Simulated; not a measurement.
# I(V) of Cr(100) / 2 layers LiH / Cr(100), part 2 of 2

Wanted: I(V), the biased transmission and the potential profile of Cr(100) / 2 layers LiH / Cr(100).

unnamed code; plane-wave DFT, PBE+D3(BJ), PAW files; relaxation of a short slab with its lowest layers held; PAW set soft_1 (the session's first sound run).

So far. Step 2 (Relaxation of a short slab): One spacing between layers goes from 1.44 Å at the start to 1.12 Å. The largest force component on a free atom ends at 0.0092 eV/Å, under the tolerance of 0.03, after 8 steps.

**3. Current against voltage**

Bulk layers are now laid under and over the relaxed middle, so that the leads repeat exactly. The density is solved on a 7×7 mesh with one point along the slab's normal, since vacuum closes the cell; the transmission takes a finer 18×18 mesh, because tunnelling weighs small parts of the zone. The current is taken at 300 K, and the energy step of 0.036 eV resolves that Fermi function; the density is filled with the wider smearing of 0.1 eV, which the coarser mesh needs. The outer part of each lead acts as a reservoir.

This step: plane-wave DFT, PBE, PAW files; density and current solved under bias between two reservoirs (Landauer), middle relaxed in a short slab, bulk layers laid on; PAW set soft_1.

System of this step: Cr(100) / 2 layers LiH / Cr(100). The cell holds 35 atoms: 31 Cr, 2 H and 2 Li. Its edges and angles: a = 2.884 Å, b = 2.884 Å, c = 60.694 Å, α = 90.0°, β = 90.0°, γ = 90.0°. It derives from LiH and Cr. Regions: left lead, 16 atoms (16 Cr); barrier, 4 atoms (2 H and 2 Li); right lead, 15 atoms (15 Cr). Vacuum lies along c.

input.yaml

```yaml
crystal:
  lattice:
    - [2.8839, 0.0, 0.0]
    - [0.0, 2.8839, 0.0]
    - [0.0, 0.0, 60.6935272051]
  atoms:
    - { symbol: Cr, position: [0.5, 0.5, 0.1153335507] }
    - { symbol: Cr, position: [0.0, 0.0, 0.1390914384] }
    - { symbol: Cr, position: [0.5, 0.5, 0.162849326] }
    - { symbol: Cr, position: [0.0, 0.0, 0.1866072137] }
    - { symbol: Cr, position: [0.5, 0.5, 0.2103651013] }
    - { symbol: Cr, position: [0.0, 0.0, 0.234122989] }
    - { symbol: Cr, position: [0.5, 0.5, 0.2578808766] }
    - { symbol: Cr, position: [0.0, 0.0, 0.2816387642] }
    - { symbol: Cr, position: [0.5, 0.5, 0.3053966519] }
    - { symbol: Cr, position: [0.0, 0.0, 0.3291545395] }
    - { symbol: Cr, position: [0.5, 0.5, 0.3529124272] }
    - { symbol: Cr, position: [0.0, 0.0, 0.3766703148] }
    - { symbol: Cr, position: [0.5, 0.5, 0.4004282025] }
    - { symbol: Cr, position: [0.0, 0.0, 0.4241860901] }
    - { symbol: Cr, position: [0.5, 0.5, 0.4484925828] }
    - { symbol: Cr, position: [0.0, 0.0, 0.4684310119] }
    - { symbol: H, position: [0.0, 0.0, 0.4975688978] }
    - { symbol: Li, position: [0.5, 0.5, 0.4973456882] }
    - { symbol: H, position: [0.5, 0.5, 0.5280942665] }
    - { symbol: Li, position: [0.0, 0.0, 0.5282600834] }
    - { symbol: Cr, position: [0.5, 0.5, 0.5573025703] }
    - { symbol: Cr, position: [0.0, 0.0, 0.5758139099] }
    - { symbol: Cr, position: [0.5, 0.5, 0.5995717975] }
    - { symbol: Cr, position: [0.0, 0.0, 0.6233296852] }
    - { symbol: Cr, position: [0.5, 0.5, 0.6470875728] }
    - { symbol: Cr, position: [0.0, 0.0, 0.6708454605] }
    - { symbol: Cr, position: [0.5, 0.5, 0.6946033481] }
    - { symbol: Cr, position: [0.0, 0.0, 0.7183612358] }
    - { symbol: Cr, position: [0.5, 0.5, 0.7421191234] }
    - { symbol: Cr, position: [0.0, 0.0, 0.765877011] }
    - { symbol: Cr, position: [0.5, 0.5, 0.7896348987] }
    - { symbol: Cr, position: [0.0, 0.0, 0.8133927863] }
    - { symbol: Cr, position: [0.5, 0.5, 0.837150674] }
    - { symbol: Cr, position: [0.0, 0.0, 0.8609085616] }
    - { symbol: Cr, position: [0.5, 0.5, 0.8846664493] }
kpoints:
  mp_grid: { grid: [7, 7, 1] }
hamiltonian:
  xc: pbe
  pseudopotentials: { kind: paw, paw: { folder: soft_1 } }
scf:
  occupations: { method: fermi_dirac, width: 0.1 }
  max_iter: 80
output:
  current_voltage:
    leads: [[5, 7], [28, 30]]
    bias: [0.25, 0.5, 1.0]
    kmesh: [18, 18]
    de: 0.036
    electrode_ends: [15, 20]
  write_potential: true
  write_density: true
  volumetric_format: npy
  elf: true
```

Started as:

```
> dft run input.yaml --threads 4 --pin off --max-ram 15360MiB --backend cpu --events-out ev --progress --plain --runs-dir out
```

Numbers of over 12 decimals in the logs are rounded to 6 here.

Output:

```text
[...]
Crystal: 35 atoms, lattice volume = 504.781 Å³
Basis set: ecut = 420 eV, 9823 PW (Γ)
Bands: 266, of which v1, the nominal top of the filled ones, is band 221 counted from 1 (220 counted from 0)
Symmetry: 8 space group operations
[...]
k-points: 10 of 49
[...]
SCF iter   1: F=—  HF=-105207.822623 eV  |F-HF|=—  |Δ(HF+E_count)|=         —  Δρ=2.28e-1  dr2=2.12e3  ethr=3.10e-3  ⟨swp⟩=8.9  Hψ=11703  notcnv=0
[...]
SCF iter  18: F=-105146.606932 eV  HF=-105146.606932 eV  |F-HF|=2.49e-8  |Δ(HF+E_count)|=   2.44e-8  Δρ=1.73e-6  dr2=3.61e-8  ethr=2.26e-11  ⟨swp⟩=13.6  Hψ=11402  notcnv=0
SCF 1 converged in 18 iterations: F = -105146.606932 eV  dr2 = 3.61e-8
[...]
bias +0 V, iteration  1: dr2 1.98e-2 eV, mean Fermi level 13.0549 eV
bias +0 V, iteration  2: dr2 6.29e-3 eV, mean Fermi level 13.0584 eV
bias +0 V, iteration  3: dr2 1.20e-3 eV, mean Fermi level 13.0565 eV
bias +0 V, iteration  4: dr2 3.91e-4 eV, mean Fermi level 13.0566 eV
bias +0 V, iteration  5: dr2 4.81e-5 eV, mean Fermi level 13.0570 eV
bias +0 V, iteration  6: dr2 4.70e-6 eV, mean Fermi level 13.0571 eV
bias +0 V, iteration  7: dr2 5.64e-7 eV, mean Fermi level 13.0572 eV
bias +0 V, iteration  8: dr2 1.13e-7 eV, mean Fermi level 13.0572 eV
bias +0 V, iteration  9: dr2 1.07e-8 eV, mean Fermi level 13.0573 eV
bias +0.25 V, iteration  1: dr2 2.70e2 eV, mean Fermi level 13.0527 eV
bias +0.25 V, iteration  2: dr2 6.41e1 eV, mean Fermi level 13.0552 eV
bias +0.25 V, iteration  3: dr2 1.28e-1 eV, mean Fermi level 13.0500 eV
bias +0.25 V, iteration  4: dr2 1.67e-2 eV, mean Fermi level 13.0539 eV
bias +0.25 V, iteration  5: dr2 3.17e-3 eV, mean Fermi level 13.0534 eV
bias +0.25 V, iteration  6: dr2 6.31e-4 eV, mean Fermi level 13.0533 eV
bias +0.25 V, iteration  7: dr2 1.99e-4 eV, mean Fermi level 13.0534 eV
bias +0.25 V, iteration  8: dr2 3.18e-5 eV, mean Fermi level 13.0534 eV
bias +0.25 V, iteration  9: dr2 6.95e-6 eV, mean Fermi level 13.0534 eV
bias +0.25 V, iteration 10: dr2 1.29e-6 eV, mean Fermi level 13.0534 eV
bias +0.25 V, iteration 11: dr2 1.96e-7 eV, mean Fermi level 13.0534 eV
bias +0.25 V, iteration 12: dr2 4.13e-8 eV, mean Fermi level 13.0534 eV
bias +0.5 V, iteration  1: dr2 1.17e0 eV, mean Fermi level 13.0493 eV
bias +0.5 V, iteration  2: dr2 6.30e-1 eV, mean Fermi level 13.0492 eV
bias +0.5 V, iteration  3: dr2 3.27e-2 eV, mean Fermi level 13.0491 eV
bias +0.5 V, iteration  4: dr2 7.84e-3 eV, mean Fermi level 13.0497 eV
bias +0.5 V, iteration  5: dr2 2.36e-3 eV, mean Fermi level 13.0495 eV
bias +0.5 V, iteration  6: dr2 4.93e-4 eV, mean Fermi level 13.0495 eV
bias +0.5 V, iteration  7: dr2 1.12e-4 eV, mean Fermi level 13.0495 eV
bias +0.5 V, iteration  8: dr2 1.89e-5 eV, mean Fermi level 13.0495 eV
bias +0.5 V, iteration  9: dr2 5.28e-6 eV, mean Fermi level 13.0495 eV
bias +0.5 V, iteration 10: dr2 3.80e-7 eV, mean Fermi level 13.0495 eV
bias +0.5 V, iteration 11: dr2 9.54e-8 eV, mean Fermi level 13.0495 eV
bias +1 V, iteration  1: dr2 8.49e-2 eV, mean Fermi level 13.0421 eV
bias +1 V, iteration  2: dr2 1.01e-2 eV, mean Fermi level 13.0418 eV
bias +1 V, iteration  3: dr2 7.86e-4 eV, mean Fermi level 13.0418 eV
bias +1 V, iteration  4: dr2 7.63e-4 eV, mean Fermi level 13.0417 eV
bias +1 V, iteration  5: dr2 2.81e-4 eV, mean Fermi level 13.0417 eV
bias +1 V, iteration  6: dr2 8.23e-5 eV, mean Fermi level 13.0417 eV
bias +1 V, iteration  7: dr2 2.58e-5 eV, mean Fermi level 13.0417 eV
bias +1 V, iteration  8: dr2 3.96e-6 eV, mean Fermi level 13.0417 eV
bias +1 V, iteration  9: dr2 9.00e-7 eV, mean Fermi level 13.0417 eV
bias +1 V, iteration 10: dr2 3.82e-7 eV, mean Fermi level 13.0417 eV
bias +1 V, iteration 11: dr2 1.04e-7 eV, mean Fermi level 13.0417 eV
bias +1 V, iteration 12: dr2 3.19e-8 eV, mean Fermi level 13.0417 eV
transmission: 171 of 1705 steps passed
transmission: 341 of 1705 steps passed
[...]
transmission: 1705 of 1705 steps passed
[...]
SCF converged after 18 iterations
Free energy (F): -105146.606932 eV
[...]
Internal energy: -105145.509047 eV  (E = F + TS)
E sigma→0 (E₀):  -105146.057989 eV
Entropy (-TS):   -1.097885 eV (-31.368 meV/atom)
Fermi energy:    13.055639 eV
[...]
--- Band table (eV; the first three rows and the last of 10) ---
  k-point 0: bands = [... 217 lower, 12.7627, 12.7856, 12.8464, 12.8720, 12.8720, 12.8777, 12.8781, 12.9673, ... 41 higher]
  k-point 1: bands = [... 217 lower, 12.9857, 13.0366, 13.0638, 13.0644, 13.0698, 13.1538, 13.1562, 13.1687, ... 41 higher]
  k-point 2: bands = [... 217 lower, 12.8464, 12.9145, 12.9717, 13.1026, 13.1837, 13.1952, 13.2259, 13.3122, ... 41 higher]
  k-point 9: bands = [... 217 lower, 13.1818, 13.5216, 13.5292, 13.7699, 13.9661, 13.9664, 13.9673, 13.9676, ... 41 higher]
--- Current–voltage curve ---
  leads      : [5, 7] from 7.00 to 25.75 and [28, 30] from 34.95 to 53.69 Å, reservoirs outside 18.93 and 41.76
  electrodes : end at 28.43 and 33.82 Å
  density    : 524 bands, filled at a thermal energy of 1.000e-1 eV; current at 300 K
  bias (V)   current (A)   every other point   every other energy   edges, levels   drop (V)   electrons moved   misfit (meV)   iterations
        +0      0.0000e0            0.0000e0             0.0000e0        0.0000e0     +0.000            0.00e0           67.7   9
     +0.25     2.6086e-7           2.9360e-7            2.6109e-7       4.5158e-9     +0.245           2.75e-3           74.2   12
      +0.5     5.2748e-7           5.5650e-7            5.2739e-7       5.2570e-8     +0.486           9.12e-3           71.3   11
        +1     9.7300e-7           9.3601e-7            9.1205e-7       3.9562e-7     +0.980           1.93e-2           71.8   12
  At 0 V the conductance is 1.1306e-6 S, 1.3595e13 S/m².
```

Run time: 35 min. Hardware: 4 threads of Arm Neoverse V1, shared host; peak memory 6.3 GiB; 2.2 h of CPU time.

The column dr2 measures how far the density is from self-consistency, as an energy; F and HF (Harris–Foulkes) agree once it is small.

Numbers from this step:

```
free energy                               : -105146.6069 eV
energy at zero smearing                   : -105146.0580 eV
Fermi energy                              : 13.06 eV
conductance at 0 V                        : 1.36e13 S/m²
conductance at 0 V per cell               : 0.01459 G₀
current at 0.25 V                         : 2.61e-7 A
voltage drop at 0.25 V                    : 0.2446 V
current at 0.5 V                          : 5.27e-7 A
voltage drop at 0.5 V                     : 0.4863 V
current at 1 V                            : 9.73e-7 A
voltage drop at 1 V                       : 0.9800 V
cell area                                 : 8.317 Å²
I/V at the lowest positive bias, per cell : 0.01347 G₀
```

Cell area 8.317 Å². Table of current through one cell, I by bias:

```csv
bias (V),"current through one cell, I (μA)"
0.000,0
0.250,0.261
0.500,0.527
1.000,0.973
```

Curves for up to five of the biases; the window between the two Fermi levels is ±V/2. Transmission per spin, zone mean against energy, zero at the mean Fermi level; read off at these points:

```
energy (eV)     0 V  0.25 V   0.5 V      1 V
     -0.792       -       -       -   0.0192
     -0.684       -       -       -   0.0215
     -0.576       -       -       -   0.0200
     -0.468       -       -  0.0202   0.0326
     -0.324       -  0.0210   0.015  0.00855
     -0.216  0.0641  0.0177  0.0135  0.00971
     -0.144  0.0311  0.0132  0.0134  0.00993
     -0.108  0.0137  0.0120  0.0121   0.0100
      0.000  0.0132  0.0132  0.0114   0.0107
      0.108  0.0133  0.0119  0.0159  0.00790
      0.216  0.0140  0.0139  0.0142   0.0173
      0.324       -  0.0165  0.0129   0.0296
      0.468       -       -  0.0124   0.0130
      0.576       -       -       -   0.0133
      0.684       -       -       -   0.0199
      0.792       -       -       -   0.0202
```

Table of open channels of the leads at 0 V, zone mean by energy, zero at the Fermi level:

| energy (eV) | channels left | channels right |
| --- | --- | --- |
| -0.288 | 1.19 | 1.22 |
| -0.252 | 1.22 | 1.22 |
| -0.216 | 1.19 | 1.22 |
| -0.180 | 1.23 | 1.22 |
| -0.144 | 1.23 | 1.23 |
| -0.108 | 1.31 | 1.30 |
| -0.072 | 1.43 | 1.40 |
| -0.036 | 1.34 | 1.36 |
| 0.000 | 1.29 | 1.31 |
| 0.036 | 1.34 | 1.29 |
| 0.072 | 1.33 | 1.36 |
| 0.108 | 1.33 | 1.38 |
| 0.144 | 1.36 | 1.34 |
| 0.180 | 1.33 | 1.30 |
| 0.216 | 1.55 | 1.55 |
| 0.252 | 1.62 | 1.60 |
| 0.288 | 1.70 | 1.62 |

The Hartree potential energy less that at 0 V, planar mean by z:

```
z (Å)  0.25 V (eV)  0.5 V (eV)  1 V (eV)
    0     -0.00405    -0.00785   -0.0157
    2       0.0469      0.0940     0.188
    4       0.0964       0.193     0.386
    6        0.124       0.247     0.495
    8        0.121       0.242     0.484
   10        0.121       0.242     0.484
   12        0.121       0.241     0.483
   14        0.121       0.240     0.481
   16        0.120       0.238     0.478
   18        0.120       0.236     0.476
   20        0.119       0.233     0.477
   22        0.118       0.233     0.476
   24        0.112       0.232     0.473
   26        0.110       0.235     0.476
   28        0.101       0.240     0.479
   30       0.0417       0.157     0.321
   32      -0.0359      -0.123    -0.273
   34      -0.0979      -0.238    -0.490
   36       -0.106      -0.245    -0.498
   38       -0.118      -0.247    -0.497
   40       -0.125      -0.252    -0.504
   42       -0.126      -0.252    -0.503
   44       -0.127      -0.254    -0.507
   46       -0.128      -0.256    -0.512
   48       -0.129      -0.257    -0.515
   50       -0.128      -0.258    -0.516
   52       -0.129      -0.258    -0.516
   54       -0.129      -0.258    -0.517
   56       -0.119      -0.238    -0.476
   58      -0.0726      -0.145    -0.290
   60      -0.0218     -0.0432   -0.0865
```

ELF in the ca plane at fractional y = 0.500, with atoms of Cr and Li and H within 0.2 Å of it. It is the smooth field of the valence electrons, not physical close to the nuclei.

Ten even steps from '0' (0.32 × 1e-1) to '9' (9.96 × 1e-1), each cell a mean:
```
22344443223443321234443210001222222234433223
11124421111244211123443100004774112213431111
55313313553133135531342023018997135531322564
88412215884132148841241079219998148851213786
77413314774132147741342057119998137741323675
33224422332243223322443000016986113322422332
11234432112344311124443100002443211123432111
33443344334433433344433211000112233444333334
```
Columns run along c (16.0 Å, from fractional 0.35 to 0.61 of the cell), rows up along a (2.9 Å). Atoms in or near the plane, at fractional coordinates: Cr at (0.35, 0.50), Cr at (0.40, 0.50), Cr at (0.45, 0.50), Li at (0.50, 0.50), H at (0.53, 0.50), Cr at (0.56, 0.50), Cr at (0.60, 0.50).

Valence density in the ca plane at fractional y = 0.500, with atoms of Cr and Li and H within 0.2 Å of it. It is the smooth field of the valence electrons, not physical close to the nuclei.

Ten steps, logarithmic in the rise over the least value, from '0' (0 e/Å³) to '9' (18 e/Å³), each cell a mean:
```
11111111111111111110000000000011122111111111
21112343211123432110000000011113432212343211
21124786311247862110035201222247863223786311
31126997311269973110167511343258984225898521
31125897311258973110156401233258974224898411
21123564211135642110012000121125652222565211
11111222111112221110000000000012222111222111
11111111111111111111000000000011111111111111
```
Columns run along c (16.0 Å, from fractional 0.37 to 0.63 of the cell), rows up along a (2.9 Å). Atoms in or near the plane, at fractional coordinates: Cr at (0.40, 0.50), Cr at (0.45, 0.50), Li at (0.50, 0.50), H at (0.53, 0.50), Cr at (0.56, 0.50), Cr at (0.60, 0.50).

Electrostatic potential energy in the ca plane at fractional y = 0.500, with atoms of Cr and Li and H within 0.2 Å of it. With pseudopotentials it is smooth inside the atoms' cores, unlike the true potential.

Ten even steps from '0' (-20 eV) to '9' (15 eV), each cell a mean:
```
99999988999999999999999988999998899999988999
68998633689999888999998633689863369998534799
17997100279997336997786100279610027996000289
05995011059995004882175021068502106994021069
06996000069995115895475010068500016994010179
48998411489998668999998311489830148997301589
89999877899999999999999877899987789999867899
99999999999999999999999999999999999999999999
```
Columns run along c (16.0 Å, from fractional 0.41 to 0.67 of the cell; values clipped at the 3rd and 97th percentile), rows up along a (2.9 Å). Atoms in or near the plane, at fractional coordinates: Cr at (0.45, 0.50), Li at (0.50, 0.50), H at (0.53, 0.50), Cr at (0.56, 0.50), Cr at (0.60, 0.50), Cr at (0.65, 0.50).

The biased cycles converged, and the potential of a lead differs from one period to the next by at most 74 meV, more than the few hundredths of an eV wanted.

By hand: at 1 V the transmission averages 0.0135 per spin between −V/2 and V/2, so I ≈ G0 T V = 7.748×10⁻⁵ S × 0.0135 × 1 V = 1.0e-6 A, against 9.7e-7 A from the program's sum.

**4. Slope of the curve**

This step: plane-wave DFT, PBE, PAW files; density and current solved under bias between two reservoirs (Landauer), differences of the sweep; PAW set soft_1.

The dI/dV by differences by bias:

```csv
bias (V),dI/dV by differences (G0 a cell)
0.125,0.0135
0.375,0.0138
0.750,0.0115
```

**5. Summary of results**

| Quantity | Value |
| --- | --- |
| conductance at 0 V | 1.4e13 S/m² |
| current density at 0.25 V | 3.14e12 A/m² |
| current density at 0.5 V | 6.34e12 A/m² |
| current density at 1 V | 1.17e13 A/m² |
| voltage drop at 1 V | 0.980 V |

The junction passes 1.2e13 A/m² at 1 V and has a conductance of 1.4e13 S/m² at 0 V. With 0.015 G0 per surface cell the junction is in the tunnelling regime. 98.0 % of the bias falls between the cuts in the two leads at 1 V, the rest at the reservoirs. I/V changes by a factor of 0.93 from 0.25 to 1 V: the curve is close to ohmic. The leads' potential fails to repeat by up to 74 meV, more than the few hundredths of an eV wanted. The program's estimate of what unresolved edges and levels may hide is 0.41 times the current at worst; it passes a fifth at 1 V, so those currents, and ratios taken from them, are uncertain by as much. On every other k-point the current differs by up to 13 % (at 0.25 V), so the mesh isn't converged. A semilocal functional makes the barrier's gap too small, which is expected to leave the current too high. The runs have no spin polarisation, although Cr can order magnetically, which would change the channels. The LiH is strained by -0.11 % in plane.

[Logs are printed without paths, hosts, clocks, repeated set-up lines and the standing remarks that a program may print on its own settings, such as how far it seeks lower states.]

[Hosts, paths, dates, database ids (printed as entryN), source tags and the programs' standing remarks are cut or masked in the printed files.]
